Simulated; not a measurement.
# W(100) / 1 layer MgO / W(100): current against voltage, part 2 of 2

How does W(100) / 1 layer MgO / W(100) conduct as the bias rises, and where does the voltage fall?

unnamed code; plane-wave DFT, PBE+D3(BJ), PAW files; relaxation of a short slab with its lowest layers held; PAW set soft_1 (the session's first sound run).

So far. Step 2 (Relaxing the junction's middle): The largest force component on a free atom ends at 0.021 eV/Å, under the tolerance of 0.03, after 7 steps.

## (3) Current against voltage

Bulk layers are now laid under and over the relaxed middle, so that the leads repeat exactly. The density is solved on a 6×6 mesh with one point along the slab's normal, since vacuum closes the cell; the transmission takes a finer 16×16 mesh, because tunnelling weighs small parts of the zone. The current is taken at 300 K, and the energy step of 0.036 eV resolves that Fermi function; the density is filled with the wider smearing of 0.1 eV, which the coarser mesh needs. The outer part of each lead acts as a reservoir.

This step: plane-wave DFT, PBE, PAW files; density and current solved under bias between two reservoirs (Landauer), middle relaxed in a short slab, bulk layers laid on; PAW set soft_1.

System of this step: W(100) / 1 layer MgO / W(100). The cell holds 31 atoms: 29 W, 1 O and 1 Mg. Its edges and angles: a = 3.165 Å, b = 3.165 Å, c = 60.581 Å, α = 90.0°, β = 90.0°, γ = 90.0°. It derives from MgO and W. Regions: left lead, 15 atoms (15 W); barrier, 2 atoms (1 O and 1 Mg); right lead, 14 atoms (14 W). Vacuum lies along c.

The input, input.yaml:

```yaml
crystal:
  lattice:
    - [3.1648, 0.0, 0.0]
    - [0.0, 3.1648, 0.0]
    - [0.0, 0.0, 60.5807510401]
  atoms:
    - { symbol: W, position: [0.0, 0.0, 0.1155482539] }
    - { symbol: W, position: [0.5, 0.5, 0.141668762] }
    - { symbol: W, position: [0.0, 0.0, 0.1677892701] }
    - { symbol: W, position: [0.5, 0.5, 0.1939097782] }
    - { symbol: W, position: [0.0, 0.0, 0.2200302864] }
    - { symbol: W, position: [0.5, 0.5, 0.2461507945] }
    - { symbol: W, position: [0.0, 0.0, 0.2722713026] }
    - { symbol: W, position: [0.5, 0.5, 0.2983918108] }
    - { symbol: W, position: [0.0, 0.0, 0.3245123189] }
    - { symbol: W, position: [0.5, 0.5, 0.350632827] }
    - { symbol: W, position: [0.0, 0.0, 0.3767533351] }
    - { symbol: W, position: [0.5, 0.5, 0.4028738433] }
    - { symbol: W, position: [0.0, 0.0, 0.4289943514] }
    - { symbol: W, position: [0.5, 0.5, 0.4562441625] }
    - { symbol: W, position: [0.0, 0.0, 0.4796848607] }
    - { symbol: O, position: [0.0, 0.0, 0.5139847018] }
    - { symbol: Mg, position: [0.5, 0.5, 0.5139298034] }
    - { symbol: W, position: [0.0, 0.0, 0.5482313746] }
    - { symbol: W, position: [0.5, 0.5, 0.5710056486] }
    - { symbol: W, position: [0.0, 0.0, 0.5971261567] }
    - { symbol: W, position: [0.5, 0.5, 0.6232466649] }
    - { symbol: W, position: [0.0, 0.0, 0.649367173] }
    - { symbol: W, position: [0.5, 0.5, 0.6754876811] }
    - { symbol: W, position: [0.0, 0.0, 0.7016081892] }
    - { symbol: W, position: [0.5, 0.5, 0.7277286974] }
    - { symbol: W, position: [0.0, 0.0, 0.7538492055] }
    - { symbol: W, position: [0.5, 0.5, 0.7799697136] }
    - { symbol: W, position: [0.0, 0.0, 0.8060902218] }
    - { symbol: W, position: [0.5, 0.5, 0.8322107299] }
    - { symbol: W, position: [0.0, 0.0, 0.858331238] }
    - { symbol: W, position: [0.5, 0.5, 0.8844517461] }
kpoints:
  mp_grid: { grid: [6, 6, 1] }
hamiltonian:
  xc: pbe
  pseudopotentials: { kind: paw, paw: { folder: soft_1 } }
scf:
  occupations: { method: fermi_dirac, width: 0.1 }
  max_iter: 80
output:
  current_voltage:
    leads: [[5, 7], [24, 26]]
    bias: [0.25, 0.5, 1.0]
    kmesh: [16, 16]
    de: 0.036
    electrode_ends: [14, 17]
  write_potential: true
  write_density: true
  volumetric_format: npy
  elf: true
```

Started as:

```bash
$ dft run input.yaml --threads 8 --pin off --max-ram 15360MiB --backend cpu --events-out ev --progress --plain --runs-dir out
```

Numbers of over 12 decimals in the logs are rounded to 6 here.

The log of the run:

```text
[...]
Crystal: 31 atoms, lattice volume = 606.774 Å³
Basis set: ecut = 420 eV, 11947 PW (Γ)
Bands: 254, of which v1, the nominal top of the filled ones, is band 211 counted from 1 (210 counted from 0)
Symmetry: 8 space group operations
[...]
k-points: 10 of 36
[...]
SCF iter   1: F=—  HF=-303688.284615 eV  |F-HF|=—  |Δ(HF+E_count)|=         —  Δρ=6.54e-2  dr2=4.51e2  ethr=3.10e-3  ⟨swp⟩=7.2  Hψ=10536  notcnv=0
[...]
SCF iter  12: F=-303677.238007 eV  HF=-303677.238007 eV  |F-HF|=7.04e-9  |Δ(HF+E_count)|=   5.45e-8  Δρ=1.46e-6  dr2=3.26e-8  ethr=2.37e-11  ⟨swp⟩=3.0  Hψ=4730  notcnv=0
SCF 1 converged in 12 iterations: F = -303677.238007 eV  dr2 = 3.26e-8
[...]
bias +0 V, iteration  1: dr2 2.25e-2 eV, mean Fermi level 16.4993 eV
bias +0 V, iteration  2: dr2 2.65e-3 eV, mean Fermi level 16.5023 eV
bias +0 V, iteration  3: dr2 5.04e-4 eV, mean Fermi level 16.5016 eV
bias +0 V, iteration  4: dr2 3.19e-5 eV, mean Fermi level 16.5019 eV
bias +0 V, iteration  5: dr2 4.16e-6 eV, mean Fermi level 16.5021 eV
bias +0 V, iteration  6: dr2 6.81e-7 eV, mean Fermi level 16.5022 eV
bias +0 V, iteration  7: dr2 6.25e-8 eV, mean Fermi level 16.5023 eV
bias +0.25 V, iteration  1: dr2 4.79e1 eV, mean Fermi level 16.4991 eV
bias +0.25 V, iteration  2: dr2 6.36e0 eV, mean Fermi level 16.4973 eV
bias +0.25 V, iteration  3: dr2 1.66e-1 eV, mean Fermi level 16.4988 eV
bias +0.25 V, iteration  4: dr2 1.13e-2 eV, mean Fermi level 16.4979 eV
bias +0.25 V, iteration  5: dr2 2.47e-3 eV, mean Fermi level 16.4979 eV
bias +0.25 V, iteration  6: dr2 1.65e-4 eV, mean Fermi level 16.4979 eV
bias +0.25 V, iteration  7: dr2 1.70e-6 eV, mean Fermi level 16.4979 eV
bias +0.25 V, iteration  8: dr2 2.05e-7 eV, mean Fermi level 16.4979 eV
bias +0.25 V, iteration  9: dr2 4.72e-8 eV, mean Fermi level 16.4979 eV
bias +0.5 V, iteration  1: dr2 3.94e-1 eV, mean Fermi level 16.4877 eV
bias +0.5 V, iteration  2: dr2 1.50e-1 eV, mean Fermi level 16.4871 eV
bias +0.5 V, iteration  3: dr2 8.47e-4 eV, mean Fermi level 16.4872 eV
bias +0.5 V, iteration  4: dr2 6.04e-5 eV, mean Fermi level 16.4872 eV
bias +0.5 V, iteration  5: dr2 1.21e-5 eV, mean Fermi level 16.4871 eV
bias +0.5 V, iteration  6: dr2 2.64e-6 eV, mean Fermi level 16.4871 eV
bias +0.5 V, iteration  7: dr2 7.95e-7 eV, mean Fermi level 16.4871 eV
bias +0.5 V, iteration  8: dr2 5.75e-8 eV, mean Fermi level 16.4871 eV
bias +1 V, iteration  1: dr2 2.65e0 eV, mean Fermi level 16.4841 eV
bias +1 V, iteration  2: dr2 4.28e-1 eV, mean Fermi level 16.4743 eV
bias +1 V, iteration  3: dr2 1.06e-1 eV, mean Fermi level 16.4754 eV
bias +1 V, iteration  4: dr2 1.99e-2 eV, mean Fermi level 16.4759 eV
bias +1 V, iteration  5: dr2 1.01e-3 eV, mean Fermi level 16.4764 eV
bias +1 V, iteration  6: dr2 3.60e-4 eV, mean Fermi level 16.4766 eV
bias +1 V, iteration  7: dr2 8.13e-5 eV, mean Fermi level 16.4766 eV
bias +1 V, iteration  8: dr2 9.48e-6 eV, mean Fermi level 16.4766 eV
bias +1 V, iteration  9: dr2 6.21e-7 eV, mean Fermi level 16.4766 eV
bias +1 V, iteration 10: dr2 8.25e-8 eV, mean Fermi level 16.4766 eV
transmission: 147 of 1440 steps passed
transmission: 288 of 1440 steps passed
[...]
transmission: 1440 of 1440 steps passed
[...]
SCF converged after 12 iterations
Free energy (F): -303677.238007 eV
[...]
Internal energy: -303676.633525 eV  (E = F + TS)
E sigma→0 (E₀):  -303676.935766 eV
Entropy (-TS):   -0.604482 eV (-19.499 meV/atom)
Fermi energy:    16.501920 eV
[...]
--- Band table (eV; the first three rows and the last of 10) ---
  k-point 0: bands = [... 207 lower, 16.0589, 16.0589, 16.2094, 16.2100, 16.2528, 16.2528, 16.2588, 16.3576, ... 39 higher]
  k-point 1: bands = [... 207 lower, 16.4544, 16.5472, 16.5999, 16.6249, 16.6260, 16.7230, 16.7767, 16.7956, ... 39 higher]
  k-point 2: bands = [... 207 lower, 15.9895, 16.1308, 16.3024, 16.4060, 16.4698, 16.5537, 16.6730, 16.6958, ... 39 higher]
  k-point 9: bands = [... 207 lower, 17.7184, 17.7184, 18.4055, 18.4068, 18.6406, 18.6406, 18.6420, 18.6420, ... 39 higher]
--- Current–voltage curve ---
  leads      : [5, 7] from 7.00 to 25.99 and [24, 26] from 34.59 to 53.58 Å, reservoirs outside 19.08 and 41.50
  electrodes : end at 29.06 and 33.21 Å
  density    : 392 bands, filled at a thermal energy of 1.000e-1 eV; current at 300 K
  bias (V)   current (A)   every other point   every other energy   edges, levels   drop (V)   electrons moved   misfit (meV)   iterations
        +0      0.0000e0            0.0000e0             0.0000e0        0.0000e0     +0.000            0.00e0           96.5   7
     +0.25     3.0005e-6           2.4200e-6            3.0014e-6       4.4814e-8     +0.202           5.82e-4          109.5   9
      +0.5     5.5345e-6           4.8111e-6            5.5370e-6       4.3801e-8     +0.416           1.96e-3          123.8   8
        +1     1.0003e-5           9.0466e-6            9.9975e-6       1.2953e-8     +0.855           9.45e-3          136.9   10
  At 0 V the conductance is 1.2337e-5 S, 1.2318e14 S/m².
```

Run time: 17 min. Hardware: 8 threads of Arm Neoverse V1, shared host; peak memory 9.2 GiB; 1.9 h of CPU time.

Numbers from this step:

```
free energy                               : -303677.2380 eV
energy at zero smearing                   : -303676.9358 eV
Fermi energy                              : 16.50 eV
conductance at 0 V                        : 1.23e14 S/m²
conductance at 0 V per cell               : 0.1592 G₀
current at 0.25 V                         : 3.00e-6 A
voltage drop at 0.25 V                    : 0.2018 V
current at 0.5 V                          : 5.53e-6 A
voltage drop at 0.5 V                     : 0.4163 V
current at 1 V                            : 1.00e-5 A
voltage drop at 1 V                       : 0.8554 V
cell area                                 : 10.02 Å²
I/V at the lowest positive bias, per cell : 0.1549 G₀
```

Cell area 10.016 Å². Table of current through one cell, I by bias:

| bias (V) | current through one cell, I (μA) |
| --- | --- |
| 0.000 | 0 |
| 0.250 | 3.00 |
| 0.500 | 5.53 |
| 1.000 | 10.0 |

Curves for up to five of the biases; the window between the two Fermi levels is ±V/2. Table of transmission per spin, zone mean by energy, zero at the mean Fermi level; read off at these points:

| energy (eV) | 0 V | 0.25 V | 0.5 V | 1 V |
| --- | --- | --- | --- | --- |
| -0.792 | - | - | - | 0.203 |
| -0.720 | - | - | - | 0.226 |
| -0.648 | - | - | - | 0.174 |
| -0.612 | - | - | - | 0.162 |
| -0.540 | - | - | 0.203 | 0.138 |
| -0.468 | - | - | 0.176 | 0.126 |
| -0.396 | - | 0.209 | 0.165 | 0.151 |
| -0.360 | - | 0.192 | 0.194 | 0.151 |
| -0.288 | 0.195 | 0.179 | 0.167 | 0.146 |
| -0.216 | 0.208 | 0.172 | 0.179 | 0.142 |
| -0.144 | 0.176 | 0.175 | 0.176 | 0.138 |
| -0.108 | 0.180 | 0.205 | 0.163 | 0.124 |
| -0.036 | 0.164 | 0.161 | 0.151 | 0.125 |
| 0.000 | 0.160 | 0.148 | 0.146 | 0.142 |
| 0.036 | 0.155 | 0.144 | 0.127 | 0.140 |
| 0.108 | 0.140 | 0.148 | 0.117 | 0.124 |
| 0.144 | 0.134 | 0.124 | 0.112 | 0.120 |
| 0.216 | 0.132 | 0.108 | 0.121 | 0.120 |
| 0.252 | 0.137 | 0.123 | 0.114 | 0.106 |
| 0.288 | 0.125 | 0.121 | 0.107 | 0.105 |
| 0.360 | - | 0.129 | 0.105 | 0.101 |
| 0.396 | - | 0.129 | 0.111 | 0.117 |
| 0.468 | - | - | 0.117 | 0.105 |
| 0.540 | - | - | 0.122 | 0.0934 |
| 0.612 | - | - | - | 0.108 |
| 0.648 | - | - | - | 0.123 |
| 0.720 | - | - | - | 0.149 |
| 0.792 | - | - | - | 0.171 |

Open channels of the leads at 0 V, zone mean against energy, zero at the Fermi level:

| energy (eV) | channels left | channels right |
| --- | --- | --- |
| -0.288 | 1.13 | 1.13 |
| -0.252 | 1.16 | 1.16 |
| -0.216 | 1.16 | 1.16 |
| -0.180 | 1.15 | 1.15 |
| -0.144 | 1.18 | 1.15 |
| -0.108 | 1.18 | 1.18 |
| -0.072 | 1.16 | 1.18 |
| -0.036 | 1.26 | 1.26 |
| 0.000 | 1.32 | 1.32 |
| 0.036 | 1.41 | 1.41 |
| 0.072 | 1.38 | 1.45 |
| 0.108 | 1.38 | 1.40 |
| 0.144 | 1.46 | 1.43 |
| 0.180 | 1.49 | 1.40 |
| 0.216 | 1.49 | 1.49 |
| 0.252 | 1.59 | 1.49 |
| 0.288 | 1.63 | 1.57 |

The Hartree potential energy less that at 0 V, planar mean by z:

| z (Å) | 0.25 V (eV) | 0.5 V (eV) | 1 V (eV) |
| --- | --- | --- | --- |
| 0 | -0.00354 | -0.0117 | -0.0184 |
| 2 | 0.0462 | 0.0879 | 0.183 |
| 4 | 0.0946 | 0.185 | 0.378 |
| 6 | 0.122 | 0.238 | 0.481 |
| 8 | 0.121 | 0.235 | 0.475 |
| 10 | 0.119 | 0.233 | 0.471 |
| 12 | 0.116 | 0.227 | 0.463 |
| 14 | 0.112 | 0.219 | 0.449 |
| 16 | 0.105 | 0.209 | 0.433 |
| 18 | 0.104 | 0.209 | 0.432 |
| 20 | 0.0945 | 0.193 | 0.411 |
| 22 | 0.0953 | 0.196 | 0.415 |
| 24 | 0.0846 | 0.180 | 0.379 |
| 26 | 0.0628 | 0.149 | 0.324 |
| 28 | 0.0546 | 0.143 | 0.323 |
| 30 | 0.0158 | 0.0723 | 0.193 |
| 32 | -0.00430 | 0.0104 | -0.0854 |
| 34 | -0.0493 | -0.0957 | -0.299 |
| 36 | -0.0720 | -0.154 | -0.355 |
| 38 | -0.0924 | -0.193 | -0.402 |
| 40 | -0.102 | -0.215 | -0.431 |
| 42 | -0.103 | -0.216 | -0.439 |
| 44 | -0.111 | -0.232 | -0.466 |
| 46 | -0.114 | -0.238 | -0.480 |
| 48 | -0.122 | -0.253 | -0.505 |
| 50 | -0.127 | -0.262 | -0.520 |
| 52 | -0.129 | -0.264 | -0.524 |
| 54 | -0.130 | -0.266 | -0.526 |
| 56 | -0.113 | -0.233 | -0.468 |
| 58 | -0.0674 | -0.140 | -0.279 |
| 60 | -0.0180 | -0.0407 | -0.0770 |

ELF in the ca plane at fractional y = 0.000, with atoms of W and O within 0.2 Å of it. It is the smooth field of the valence electrons, not physical close to the nuclei.

Values, 5 rows by 16 columns, each cell a mean:
```
0.47 0.34 0.46 0.51 0.35 0.43 0.54 0.49 0.71 0.40 0.55 0.35 0.42 0.55 0.33 0.36
0.31 0.47 0.32 0.28 0.45 0.35 0.27 0.26 0.38 0.23 0.29 0.44 0.34 0.27 0.44 0.39
0.42 0.43 0.42 0.37 0.42 0.43 0.36 0.19 0.11 0.31 0.38 0.43 0.42 0.36 0.45 0.46
0.33 0.46 0.33 0.34 0.44 0.35 0.36 0.33 0.56 0.25 0.38 0.43 0.34 0.36 0.41 0.36
0.46 0.29 0.46 0.47 0.30 0.43 0.48 0.51 0.65 0.43 0.48 0.32 0.43 0.48 0.30 0.36
```
Columns run along c (16.0 Å, from fractional 0.38 to 0.65 of the cell), rows up along a (3.2 Å). Atoms in or near the plane, at fractional coordinates: W at (0.43, 0.00), W at (0.48, 0.00), O at (0.51, 0.00), W at (0.55, 0.00), W at (0.60, 0.00).

Valence density in the ca plane at fractional y = 0.000, with atoms of W and O within 0.2 Å of it. It is the smooth field of the valence electrons, not physical close to the nuclei.

Ten even steps from '0' (0.1 e/Å³) to '9' (7.6 e/Å³), each cell a mean:
```
63000026762000147741137510267510002676200003
21000002320000013310001100023200000232000001
00000000000000000000000000000000000000000000
00000000000000000000000000000000000000000000
00000000000000000000000000000000000000000000
10000000100000001100000000011000000010000000
52000014541000025520013200145410001454100002
74000026762000157741149720377620002677200003
```
Columns run along c (16.0 Å, from fractional 0.38 to 0.65 of the cell), rows up along a (3.2 Å). Atoms in or near the plane, at fractional coordinates: W at (0.43, 0.00), W at (0.48, 0.00), O at (0.51, 0.00), W at (0.55, 0.00), W at (0.60, 0.00).

Electrostatic potential energy in the ca plane at fractional y = 0.000, with atoms of W and O within 0.2 Å of it. With pseudopotentials it is smooth inside the atoms' cores, unlike the true potential.

Ten even steps from '0' (-30 eV) to '9' (17 eV), each cell a mean:
```
01699830002899500015730167200038983000279961
25899963126999842247986798621369996312699985
78999998789999987789999999987899999878999999
99999999999999999999999999999999999999999999
99999999999999999999999999999999999999999999
57999985458999975578999999754689998545899997
03799841004899620026862487300158984100489973
01699720001798400004720056100027972000279961
```
Columns run along c (16.0 Å, from fractional 0.38 to 0.65 of the cell; values clipped at the 3rd and 97th percentile), rows up along a (3.2 Å). Atoms in or near the plane, at fractional coordinates: W at (0.43, 0.00), W at (0.48, 0.00), O at (0.51, 0.00), W at (0.55, 0.00), W at (0.60, 0.00).

The biased cycles converged, and the potential of a lead differs from one period to the next by at most 137 meV, more than the few hundredths of an eV wanted.

By hand: at 1 V the transmission averages 0.129 per spin between −V/2 and V/2, so I ≈ G0 T V = 7.748×10⁻⁵ S × 0.129 × 1 V = 1.0e-5 A, against 1.0e-5 A from the program's sum.

## (4) Slope of the curve

This step: plane-wave DFT, PBE, PAW files; density and current solved under bias between two reservoirs (Landauer), differences of the sweep; PAW set soft_1.

The dI/dV by differences by bias:

| bias (V) | dI/dV by differences (G0 a cell) |
| --- | --- |
| 0.125 | 0.155 |
| 0.375 | 0.131 |
| 0.750 | 0.115 |

## (5) Summary of results

* conductance at 0 V: 1.2e14 S/m²
* current density at 0.25 V: 3.00e13 A/m²
* current density at 0.5 V: 5.53e13 A/m²
* current density at 1 V: 9.99e13 A/m²
* voltage drop at 1 V: 0.855 V

**Reading.** The junction passes 1.0e14 A/m² at 1 V and has a conductance of 1.2e14 S/m² at 0 V. With 0.16 G0 per surface cell the junction lies between tunnelling and contact. 85.5 % of the bias falls between the cuts in the two leads at 1 V, the rest at the reservoirs. I/V changes by a factor of 0.83 from 0.25 to 1 V: the curve is sublinear. The leads' potential fails to repeat by up to 137 meV, more than the few hundredths of an eV wanted. On every other k-point the current differs by up to 19 % (at 0.25 V), so the mesh isn't converged. So thin a layer is no tunnel barrier yet. Spin-orbit coupling is left out, which matters for W. The MgO is strained by 6.3 % in plane.

[Logs are printed without paths, hosts, clocks, repeated set-up lines and the standing remarks that a program may print on its own settings, such as how far it seeks lower states.]

[Hosts, paths, dates, database ids (printed as entryN), source tags and the programs' standing remarks are cut or masked in the printed files.]
